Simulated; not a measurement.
## linear Sc chain: one chain at several levels of theory

How many channels does the linear Sc chain carry, and how sure is the answer?

Method: DFT PBE, plane waves, PAW; relaxation of a chain's period, in the first sound run; inputs show where later runs differ.

## 1. The starting structure

The cell holds 1 atom: 1 Sc. Cell: a = 7.500 Å, b = 7.500 Å, c = 3.162 Å, α = 90.0°, β = 90.0°, γ = 90.0°. Vacuum lies along a and b. The structure's axis is c.

Coordinates:

```cif
data_structure
_symmetry_space_group_name_H-M 'P 1'
_symmetry_Int_Tables_number 1
_cell_length_a 7.5000
_cell_length_b 7.5000
_cell_length_c 3.1620
_cell_angle_alpha 90.000
_cell_angle_beta 90.000
_cell_angle_gamma 90.000
_cell_volume 177.86
loop_
_atom_site_label
_atom_site_type_symbol
_atom_site_fract_x
_atom_site_fract_y
_atom_site_fract_z
_atom_site_occupancy
Sc1 Sc 0.50000 0.50000 0.00000 1
```

## 2. Relaxation of atoms and period, level PBE, cutoff 420 eV

Band widths follow the bond lengths, so the chain is relaxed first. The atoms and the third cell vector are free; the box across stays fixed as vacuum. Moments are seeded so that a magnetic state can form if it lies lower. A Fermi-Dirac smearing is set since the result may be a metal. The pressure printed is a third of the stress's trace over the whole box, vacuum included; only the stress along the axis is relaxed.

File input.yaml:

```yaml
crystal:
  lattice:
    - [7.5, 0.0, 0.0]
    - [0.0, 7.5, 0.0]
    - [0.0, 0.0, 3.162]
  atoms:
    - { symbol: Sc, position: [0.5, 0.5, 0.0], spin: 1.0 }
magnetization:
  spin_polarized: true
kpoints:
  mp_grid: { grid: [1, 1, 26] }
scf:
  occupations: { method: fermi_dirac, width: 0.05 }
hamiltonian:
  xc: pbe
relax:
  cell: { fix: [a, b, alpha, beta, gamma] }
  max_steps: 60
```

Run with:

```console
> dft run input.yaml --threads 4 --pin off --max-ram 8192MiB --backend cpu --events-out ev --progress --plain --runs-dir out
```

Numbers of over 12 decimals in the logs are rounded to 6 here.

What it wrote:

```text
Engine: dft, aarch64-unknown-linux-gnu
Pseudopotentials: kind: paw
Pseudopotential: Sc, paw, valence charge 11, recommended cutoff 420 eV (normal), Sc.paw
Functional definition: PBE
  parameter kappa = 0.804
  parameter beta = 0.066725
  exchange = pbe_x(kappa = kappa, mu = beta*pi^2/3)
  correlation = pbe_c(beta = beta)
Crystal: 1 atoms, lattice volume = 177.862 Å³
Basis set: ecut = 420 eV, 3507 PW (Γ), exchange–correlation on 108×108×48 points (8 copies of the dense FFT grid, shifted against one another)
Bands: 10, of which v1, the nominal top of the filled ones, is band 6 counted from 1 (5 counted from 0)
Symmetry: 16 space group operations
Space group: P4/mmm (ITA 123), of the structure as read, at distance tolerance 5.6e-5 Å
Magnetic group: BNS 123.339 (UNI 999), of the structure as read, at distance tolerance 5.6e-5 Å
k-points: 14 of 26
Non-local potential: Sc, projectors of the file, l = 0: 3, l = 1: 2, l = 2: 3, l = 3: 1
PAW form: soft (Blöchl's): semilocal exchange-correlation on the pseudo side does not see the compensation charge
PAW one-centre angular grid: Sc, 590 points (default); XC on 64 Gauss nodes
Initial density: superposition of atomic densities (neutral atoms: chi_scale 0, normalization atom)
Starting moments: Σ|m| = 1 μB on 1 of 1 site
Initial wavefunctions: pseudopotential atomic-orbital guess
Functional: x = pbe(κ = 0.804, μ = 0.219515), c = pbe(β = 0.066725)
SCF iter   1: F=—  HF=-2132.796173 eV  |F-HF|=—  |Δ(HF+E_count)|=         —  Δρ=1.26e-2 (↑1.26e-2 ↓5.09e-3)  dr2=9.36e-1  dr2_m=4.04e-2  M=1.355 μB ∫|m|=1.355 μB  β_m=0.30  ethr=3.10e-3  ⟨swp⟩=4.6  Hψ=3512  notcnv=0
Mixer restart at iter 1: flushing history
automatic band count: the SCF goes on with 14 bands, as 10 were too few: the levels above may hold too much charge
preconditioner: auto → LDOS  [metal: Δε(μ)=0.106 eV  Ē_g=3.265 eV  σ=0.050 eV  W_gap=0.49  n_scr=12 (ndim 8)  ℏωp=4.8 eV  f_vac=0.509  D(μ)=4.03/eV (n_scr^D=22)]
spin=Collinear: LDOS preconditioning applied to the charge; magnetization (m = ρ↑ − ρ↓) channel mixes plain (no charge-response kernel on spin).
SCF iter   2: F=—  HF=-2132.807319 eV  |F-HF|=—  |Δ(HF+E_count)|=   1.11e-2  Δρ=9.14e-3 (↑9.14e-3 ↓3.37e-3)  dr2=4.83e-1  dr2_m=2.73e-2  M=1.454 μB ∫|m|=1.454 μB  β_m=0.65  ethr=3.10e-3  ⟨swp⟩=2.0  Hψ=804  notcnv=0  defer=1
preconditioner: auto → none  [insulator: Δε(μ)=0.127 eV  Ē_g=3.205 eV  σ=0.050 eV  W_gap=0.56  n_scr=12 (ndim 8)  ℏωp=4.8 eV  f_vac=0.507  D(μ)=3.44/eV (n_scr^D=12)  ε∞_Penn≈3.3]
SCF iter   3: F=—  HF=-2132.872080 eV  |F-HF|=—  |Δ(HF+E_count)|=   6.48e-2  Δρ=1.59e-3 (↑1.59e-3 ↓1.34e-3)  dr2=6.73e-3  dr2_m=7.12e-4  M=1.642 μB ∫|m|=1.642 μB  β_m=0.76  ethr=3.10e-3  ⟨swp⟩=2.6  Hψ=720  notcnv=0  defer=1
SCF iter   4: F=—  HF=-2132.896577 eV  |F-HF|=—  |Δ(HF+E_count)|=         —  Δρ=6.37e-4 (↑6.37e-4 ↓3.43e-4)  dr2=1.29e-3  dr2_m=1.11e-4  M=1.659 μB ∫|m|=1.659 μB  β_m=0.76  ethr=6.12e-5  ⟨swp⟩=3.3  Hψ=861  notcnv=0  defer=4
Mixer restart at iter 4: flushing history
SCF iter   5: F=—  HF=-2132.897553 eV  |F-HF|=—  |Δ(HF+E_count)|=   9.76e-4  Δρ=6.11e-4 (↑6.11e-4 ↓1.61e-4)  dr2=1.14e-3  dr2_m=1.24e-4  M=1.674 μB ∫|m|=1.674 μB  β_m=0.61  ethr=1.17e-5  ⟨swp⟩=2.0  Hψ=788  notcnv=0  defer=4
SCF iter   6: F=—  HF=-2132.897423 eV  |F-HF|=—  |Δ(HF+E_count)|=   1.30e-4  Δρ=1.91e-4 (↑1.91e-4 ↓8.87e-5)  dr2=3.73e-5  dr2_m=2.02e-5  M=1.670 μB ∫|m|=1.670 μB  β_m=0.76  ethr=1.03e-5  ⟨swp⟩=3.0  Hψ=704  notcnv=0  defer=4
SCF iter   7: F=—  HF=-2132.897589 eV  |F-HF|=—  |Δ(HF+E_count)|=   1.66e-4  Δρ=5.72e-5 (↑5.72e-5 ↓2.25e-5)  dr2=7.31e-6  dr2_m=1.94e-6  M=1.674 μB ∫|m|=1.674 μB  β_m=0.76  ethr=3.39e-7  ⟨swp⟩=2.4  Hψ=734  notcnv=0  defer=4
SCF iter   8: F=—  HF=-2132.897599 eV  |F-HF|=—  |Δ(HF+E_count)|=   9.38e-6  Δρ=2.09e-5 (↑2.09e-5 ↓8.43e-6)  dr2=2.95e-7  dr2_m=3.08e-7  M=1.675 μB ∫|m|=1.675 μB  β_m=0.88  ethr=6.64e-8  ⟨swp⟩=2.7  Hψ=575  notcnv=0  defer=4
SCF iter   9: F=—  HF=-2132.897600 eV  |F-HF|=—  |Δ(HF+E_count)|=   1.01e-6  Δρ=4.41e-6 (↑4.41e-6 ↓1.49e-6)  dr2=1.43e-8  dr2_m=1.33e-8  M=1.674 μB ∫|m|=1.674 μB  β_m=0.94  ethr=2.68e-9  ⟨swp⟩=2.0  Hψ=556  notcnv=0  defer=4
SCF iter  10: F=—  HF=-2132.897600 eV  |F-HF|=—  |Δ(HF+E_count)|=   5.06e-8  Δρ=2.10e-6 (↑2.10e-6 ↓5.10e-7)  dr2=4.58e-9  dr2_m=2.26e-9  M=1.674 μB ∫|m|=1.674 μB  β_m=0.97  ethr=1.30e-10  ⟨swp⟩=1.9  Hψ=1124  notcnv=0
SCF iter  11: F=-2132.897600 eV  HF=-2132.897600 eV  |F-HF|=9.09e-12  |Δ(HF+E_count)|=   8.89e-9  Δρ=3.23e-7 (↑3.23e-7 ↓8.40e-8)  dr2=9.85e-11  dr2_m=4.63e-11  M=1.674 μB ∫|m|=1.674 μB  ethr=4.16e-11  ⟨swp⟩=3.3  Hψ=834  notcnv=0
SCF 1 converged in 11 iterations: F = -2132.897600 eV  dr2 = 9.85e-11
  greatest PAW one-centre occupation: 0.998 electrons in one spin orbital (limit 2), on the Sc atom at site 0 (counted from 0), in its partial waves of l = 0
relax step   1: F+E_penalty+E_count = -2132.89759971 eV  Δ(F+E_penalty+E_count) = +0.000e0 eV  max|allowed force component| = 0.000e0 eV/Å  Δτ_max = 0.0000 Å  P = -0.674 GPa  Ω = 177.862 Å³  fix = [a, b, alpha, beta, gamma]  reactions: a -0.382, b -0.382 GPa  (11 SCF iters, dr2 threshold 1.00e-7 eV, accepted)
Crystal: 1 atoms, lattice volume = 174.175 Å³
Basis set: ecut = 420 eV, 3427 PW (Γ), exchange–correlation on 108×108×48 points (8 copies of the dense FFT grid, shifted against one another)
Bands: 14, of which v1, the nominal top of the filled ones, is band 6 counted from 1 (5 counted from 0)
Initial density: handed on by an earlier stage of this run
Starting moments: Σ|m| = 1 μB on 1 of 1 site; this step starts from the density that it was given
Initial wavefunctions: those handed on with the density
iter 1 solved again at ethr=1.87e-5 eV; its pass at ethr=3.10e-3 eV (dr2=2.06e-3 eV) is discarded
SCF iter   1: F=—  HF=-2132.922947 eV  |F-HF|=—  |Δ(HF+E_count)|=         —  Δρ=8.21e-4 (↑8.21e-4 ↓2.05e-4)  dr2=2.08e-3  dr2_m=2.54e-4  M=1.683 μB ∫|m|=1.683 μB  β_m=0.65  ethr=1.87e-5  ⟨swp⟩=1.1  Hψ=2472  notcnv=0
preconditioner: auto → LDOS  [metal: Δε(μ)=0.059 eV  Ē_g=3.224 eV  σ=0.050 eV  W_gap=0.28  n_scr=8 (ndim 8)  ℏωp=4.9 eV  f_vac=0.520  D(μ)=2.67/eV (n_scr^D=8)]
spin=Collinear: LDOS preconditioning applied to the charge; magnetization (m = ρ↑ − ρ↓) channel mixes plain (no charge-response kernel on spin).
SCF iter   2: F=—  HF=-2132.922916 eV  |F-HF|=—  |Δ(HF+E_count)|=   3.03e-5  Δρ=3.09e-4 (↑3.09e-4 ↓1.10e-4)  dr2=2.64e-4  dr2_m=4.19e-5  M=1.688 μB ∫|m|=1.688 μB  β_m=0.61  ethr=1.87e-5  ⟨swp⟩=2.1  Hψ=583  notcnv=0
[...]
Crystal: 1 atoms, lattice volume = 165.504 Å³
Basis set: ecut = 420 eV, 3265 PW (Γ), exchange–correlation on 108×108×48 points (8 copies of the dense FFT grid, shifted against one another)
iter 1 solved again at ethr=9.68e-5 eV; its pass at ethr=3.10e-3 eV (dr2=1.07e-2 eV) is discarded
SCF iter   1: F=—  HF=-2132.947202 eV  |F-HF|=—  |Δ(HF+E_count)|=         —  Δρ=1.61e-3 (↑1.61e-3 ↓5.11e-4)  dr2=1.11e-2  dr2_m=8.15e-4  M=1.700 μB ∫|m|=1.700 μB  β_m=0.30  ethr=9.68e-5  ⟨swp⟩=1.0  Hψ=2573  notcnv=0
preconditioner: auto → LDOS  [metal: Δε(μ)=0.024 eV  Ē_g=3.426 eV  σ=0.050 eV  W_gap=0.12  n_scr=12 (ndim 8)  ℏωp=5.0 eV  f_vac=0.521  D(μ)=2.58/eV (n_scr^D=12)]
spin=Collinear: LDOS preconditioning applied to the charge; magnetization (m = ρ↑ − ρ↓) channel mixes plain (no charge-response kernel on spin).
SCF iter   2: F=—  HF=-2132.947677 eV  |F-HF|=—  |Δ(HF+E_count)|=   4.75e-4  Δρ=1.17e-3 (↑1.17e-3 ↓3.08e-4)  dr2=5.31e-3  dr2_m=4.79e-4  M=1.704 μB ∫|m|=1.704 μB  β_m=0.62  ethr=9.68e-5  ⟨swp⟩=2.0  Hψ=439  notcnv=0
SCF iter   3: F=—  HF=-2132.948407 eV  |F-HF|=—  |Δ(HF+E_count)|=   7.30e-4  Δρ=2.55e-4 (↑2.55e-4 ↓1.89e-4)  dr2=1.05e-4  dr2_m=3.49e-5  M=1.719 μB ∫|m|=1.719 μB  β_m=0.81  ethr=4.83e-5  ⟨swp⟩=2.3  Hψ=554  notcnv=0
SCF iter   4: F=—  HF=-2132.948740 eV  |F-HF|=—  |Δ(HF+E_count)|=   3.33e-4  Δρ=5.57e-5 (↑5.57e-5 ↓2.66e-5)  dr2=7.17e-6  dr2_m=1.21e-6  M=1.722 μB ∫|m|=1.722 μB  β_m=0.76  ethr=9.53e-7  ⟨swp⟩=2.5  Hψ=717  notcnv=0
SCF iter   5: F=—  HF=-2132.948746 eV  |F-HF|=—  |Δ(HF+E_count)|=   6.24e-6  Δρ=1.11e-5 (↑8.54e-6 ↓1.11e-5)  dr2=6.37e-7  dr2_m=4.62e-8  M=1.723 μB ∫|m|=1.723 μB  β_m=0.83  ethr=6.52e-8  ⟨swp⟩=2.9  Hψ=581  notcnv=0
SCF iter   6: F=—  HF=-2132.948747 eV  |F-HF|=—  |Δ(HF+E_count)|=   1.24e-6  Δρ=5.61e-6 (↑4.78e-6 ↓5.61e-6)  dr2=1.64e-7  dr2_m=2.40e-8  M=1.723 μB ∫|m|=1.723 μB  β_m=0.91  ethr=5.79e-9  ⟨swp⟩=2.0  Hψ=442  notcnv=0
SCF iter   7: F=-2132.948748 eV  HF=-2132.948748 eV  |F-HF|=1.01e-10  |Δ(HF+E_count)|=   1.57e-7  Δρ=1.11e-6 (↑1.11e-6 ↓9.18e-7)  dr2=1.24e-8  dr2_m=1.71e-10  M=1.723 μB ∫|m|=1.723 μB  ethr=9.09e-10  ⟨swp⟩=2.2  Hψ=1097  notcnv=0
SCF 3 converged in 7 iterations: F = -2132.948748 eV  dr2 = 1.24e-8
relax step   3: F+E_penalty+E_count = -2132.94874752 eV  Δ(F+E_penalty+E_count) = -2.560e-2 eV  max|allowed force component| = 0.000e0 eV/Å  Δτ_max = 0.0000 Å  P = -0.264 GPa  Ω = 165.504 Å³  energy of the carried Pulay correction = +3.198e-4 eV  fix = [a, b, alpha, beta, gamma]  reactions: a -0.396, b -0.396 GPa  (7 SCF iters, dr2 threshold 1.00e-7 eV, accepted)
Basis set: ecut = 420 eV, 3265 PW (Γ), exchange–correlation on 108×108×40 points (8 copies of the dense FFT grid, shifted against one another)
Initial wavefunctions: pseudopotential atomic-orbital guess (no wavefunctions were taken with the density)
iter 1 solved again at ethr=3.79e-8 eV; its pass at ethr=3.10e-3 eV (dr2=4.17e-6 eV) is discarded
SCF iter   1: F=—  HF=-2132.948464 eV  |F-HF|=—  |Δ(HF+E_count)|=         —  Δρ=2.29e-5 (↑1.90e-5 ↓2.29e-5)  dr2=3.71e-7  dr2_m=4.43e-8  M=1.723 μB ∫|m|=1.723 μB  β_m=0.65  ethr=3.79e-8  ⟨swp⟩=3.5  Hψ=3012  notcnv=0
preconditioner: auto → LDOS  [metal: Δε(μ)=0.012 eV  Ē_g=3.401 eV  σ=0.050 eV  W_gap=0.06  n_scr=8 (ndim 8)  ℏωp=5.0 eV  f_vac=0.525  D(μ)=2.81/eV (n_scr^D=12)]
spin=Collinear: LDOS preconditioning applied to the charge; magnetization (m = ρ↑ − ρ↓) channel mixes plain (no charge-response kernel on spin).
SCF iter   2: F=—  HF=-2132.948466 eV  |F-HF|=—  |Δ(HF+E_count)|=   1.98e-6  Δρ=8.03e-6 (↑6.83e-6 ↓8.03e-6)  dr2=7.09e-8  dr2_m=4.85e-9  M=1.723 μB ∫|m|=1.723 μB  β_m=0.61  ethr=3.37e-9  ⟨swp⟩=2.7  Hψ=553  notcnv=0
SCF iter   3: F=—  HF=-2132.948466 eV  |F-HF|=—  |Δ(HF+E_count)|=   9.18e-8  Δρ=1.79e-6 (↑1.14e-6 ↓1.79e-6)  dr2=4.35e-9  dr2_m=1.60e-9  M=1.723 μB ∫|m|=1.723 μB  β_m=0.71  ethr=6.44e-10  ⟨swp⟩=1.8  Hψ=438  notcnv=0
SCF iter   4: F=—  HF=-2132.948466 eV  |F-HF|=—  |Δ(HF+E_count)|=   5.34e-9  Δρ=4.63e-7 (↑3.86e-7 ↓4.63e-7)  dr2=2.91e-10  dr2_m=2.16e-10  M=1.723 μB ∫|m|=1.723 μB  β_m=0.86  ethr=3.96e-11  ⟨swp⟩=1.9  Hψ=453  notcnv=0
SCF iter   5: F=—  HF=-2132.948466 eV  |F-HF|=—  |Δ(HF+E_count)|=  4.56e-10  Δρ=6.16e-8 (↑6.16e-8 ↓5.09e-8)  dr2=5.55e-12  dr2_m=3.74e-12  M=1.723 μB ∫|m|=1.723 μB  β_m=0.93  ethr=2.65e-12  ⟨swp⟩=3.0  Hψ=588  notcnv=0
SCF iter   6: F=-2132.948466 eV  HF=-2132.948466 eV  |F-HF|=5.00e-12  |Δ(HF+E_count)|=  9.82e-11  Δρ=3.42e-8 (↑3.42e-8 ↓8.99e-9)  dr2=2.82e-12  dr2_m=4.77e-13  M=1.723 μB ∫|m|=1.723 μB  ethr=1.00e-12  ⟨swp⟩=3.8  Hψ=1294  notcnv=0
SCF 4 converged in 6 iterations: F = -2132.948466 eV  dr2 = 2.82e-12
relax step   4: F+E_penalty+E_count = -2132.94846630 eV  Δ(F+E_penalty+E_count) = +2.812e-4 eV  max|allowed force component| = 0.000e0 eV/Å  Δτ_max = 0.0000 Å  P = -0.265 GPa  Ω = 165.504 Å³  fix = [a, b, alpha, beta, gamma]  reactions: a -0.397, b -0.397 GPa  stress off target by 6.83e-4 GPa on what of the cell is left free  SCF on the basis re-selected at this cell (its energy is not comparable with the rows above)  (6 SCF iters)
basis re-selected at this cell: Δ(F+E_penalty+E_count) = +2.812e-4 eV, ΔP = -0.001 GPa vs the last step (what re-selecting the basis moved, of the pressure what is left beyond the Pulay correction that the steps carried, after the strain that the cell walked since its last selection, with what the two solves' SCF thresholds leave and, on support functions, any second-order correction that the steps lacked; it is no measure of the basis error at this ecutwfc). The dense FFT grid was sized anew with the basis: this SCF ran on 54×54×20 points, the steps before it on 54×54×24, so part of this shift can come from that change (see relax.cell in the input reference). [rest of the remark cut]
SCF converged after 6 iterations
Magnetization: 1.7227 μB (6.3613 up, 4.6387 down)
Absolute magnetization: 1.7227 μB (∫|ρ↑−ρ↓|, with the PAW one-centre terms)
Spin contamination: 0.0086 ħ² per cell (⟨S²⟩ above its minimum at these occupations)
Per-site moments (μB) at R_I (Å): [(1.056933, 1.213697)]
Free energy (F): -2132.948466 eV
Harris-Foulkes:  -2132.948466 eV  (|F-HF|=5.00e-12)
Internal energy: -2132.925417 eV  (E = F + TS)
E sigma→0 (E₀):  -2132.936942 eV
Entropy (-TS):   -0.023049 eV (-23.049 meV/atom)
Fermi energy:    -0.954697 eV
--- Per-component energies (eV) ---
  E_band       = -288.640690
  E_kinetic    = 258.377463
  E_local      = -1868.510198  (includes V_loc(G=0)·N_el)
  E_nonlocal   = 87.197146
  E_hartree    = 738.750129
  E_xc         = -101.326902
  E_vxc        = -125.116848  (∫ρ·V_xc dr)
  E_paw        = -956.801820  (= ΣΔE_a)
  E_vpaw       = -118.088443  (= ΣTr[D̂ρ^β])
  E_aug_tail   = 0.000010  (compensation charges beyond the density's cutoff)
  E_ewald      = -290.611244
  E_smearing   = -0.023049  (= −TS)
  E_closure    = -0.000000  (closes the sum)
  Σ components = -2132.948466   (vs F -2132.948466, Δ=0.00e0)
--- Forces (eV/Å), atoms counted from 1 ---
  atom   1  Sc    -0.00000000    -0.00000000     0.00000000
  max |Σ_I F_I| component: 1.26e-29 eV/Å
--- Stress (GPa, compression-positive) ---
       -0.396593       0.000000       0.000000
        0.000000      -0.396593       0.000000
        0.000000       0.000000      -0.000683
  P = ⅓ Tr σ = -0.2646 GPa (-2.646 kbar)
--- Relaxed structure (3 steps of the walk, 3 accepted, 1 SCFs on fresh bases) ---
  F+E_penalty+E_count = -2132.94846630 eV   max|allowed force component| = 0.000e0 eV/Å   (the final SCF, on the basis selected at the relaxed cell)
  cell:  # Å, volume = 165.5042 Å³
    - [7.5, 0.0, 0.0]
    - [0.0, 7.5, 0.0]
    - [0.0, 0.0, 2.942297]
  atoms:
    - { symbol: Sc, position: [0.5, 0.5, 0.0] }
```

It took 4.7 s on 4 threads of Arm Neoverse V2, shared host; peak memory 0.44 GiB.

Relaxation path:

| step | energy less that of the first step (eV) | largest force component (eV/Å) | pressure (GPa) | volume (Å³) |
| --- | --- | --- | --- | --- |
| 1 | 0.0000 | 0.0000 | -0.67 | 177.86 |
| 2 | -0.0256 | 0.0000 | -0.57 | 174.17 |
| 3 | -0.0511 | 0.0000 | -0.26 | 165.50 |
| 4* | -0.0509 | 0.0000 | -0.26 | 165.50 |

Relaxation steps marked * repeat the geometry before them on a plane-wave basis chosen anew for their cell, so energy and pressure can jump there.

| cell as run | before | after | change |
| --- | --- | --- | --- |
| c (Å) | 3.162 | 2.942 | -6.9 % |

Final coordinates:

```cif
data_structure
_symmetry_space_group_name_H-M 'P 1'
_symmetry_Int_Tables_number 1
_cell_length_a 7.5000
_cell_length_b 7.5000
_cell_length_c 2.9423
_cell_angle_alpha 90.000
_cell_angle_beta 90.000
_cell_angle_gamma 90.000
_cell_volume 165.50
loop_
_atom_site_label
_atom_site_type_symbol
_atom_site_fract_x
_atom_site_fract_y
_atom_site_fract_z
_atom_site_occupancy
Sc1 Sc 0.50000 0.50000 0.00000 1
```

This step gave:

```yaml
energy_at_zero_smearing: -2132.9369 eV
total_moment: 1.723 μB
absolute_moment: 1.723 μB
cell_length_along_the_wire: 2.942 Å
```

Site moment by atom:

| atom | site moment (μB) |
| --- | --- |
| Sc1 | 1.06 |

The cell's length comes to 2.942 Å with an absolute moment of 1.72 μB a cell.

(Part 1 of 4 ends here.)

[Logs are printed without paths, hosts, clocks, repeated set-up lines and the standing remarks that a program may print on its own settings, such as how far it seeks lower states.]

[Hosts, paths, dates, database ids (printed as entryN), source tags and the programs' standing remarks are cut or masked in the printed files.]
